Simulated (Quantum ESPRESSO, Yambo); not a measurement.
Planning a run of Yambo 5.3.0 on BaF2 (1T monolayer). The input:

```
optics
bss
bse
em1s
dipoles
rim_cut
rim_w
RandQpts= 3000000
RandGvec= 100 RL
CUTGeo= "slab z"
RandGvecW= 9 RL
Chimod= "HARTREE"
BSKmod= "SEX"
BSEmod= "resonant"
BSSmod= "d"
BSENGexx= 30 Ry
BSENGBlk= 6 Ry
% BSEQptR
 1 | 1 |
%
% BSEBands
 7 | 17 |
%
% BEnRange
 0 | 13 | eV
%
% BDmRange
 0.1 | 0.1 | eV
%
BEnSteps= 131
% BLongDir
 1 | 0 | 0 |
%
% BndsRnXs
 1 | 76 |
%
NGsBlkXs= 6 Ry
% LongDrXs
 1 | 1 | 0 |
%
% KfnQP_E
 3.538 | 1.0 | 1.0 |
%
WRbsWF
```

```sh
OMP_NUM_THREADS=1 mpirun -n 4 yambo -F bse2.in -J bse2 -C bse2 > bse2.log
```

The stored states that it reads are on a 6×6×1 mesh. The cell holds 3 atoms: 1 Ba and 2 F. Its edges and angles: a = 4.217 Å, b = 4.217 Å, c = 15.000 Å, α = 90.0°, β = 90.0°, γ = 120.0°. Vacuum lies along c.

Q: How long will it take on 4 MPI ranks of Arm Neoverse V2, shared host, and how much memory?

It took 1.7 min; on shared hardware allow 51 s to 3.4 min. Peak host memory was 2.2 GiB.

The kernel grows as the square of the matrix size, and full diagonalisation as its cube.

[Paths, hosts, dates, memory and timing lines, banners, echoed tables and standing remarks are left out of the program output.]

[Logs are printed without paths, hosts, clocks, repeated set-up lines and the standing remarks that a program may print on its own settings, such as how far it seeks lower states.]

[Runs of the session that timed out or met a known fault of the program may be left out.]

[Hosts, paths, dates, database ids (printed as entryN), source tags and the programs' standing remarks are cut or masked in the printed files.]

[This study's Quantum ESPRESSO runs used version 7.5.]
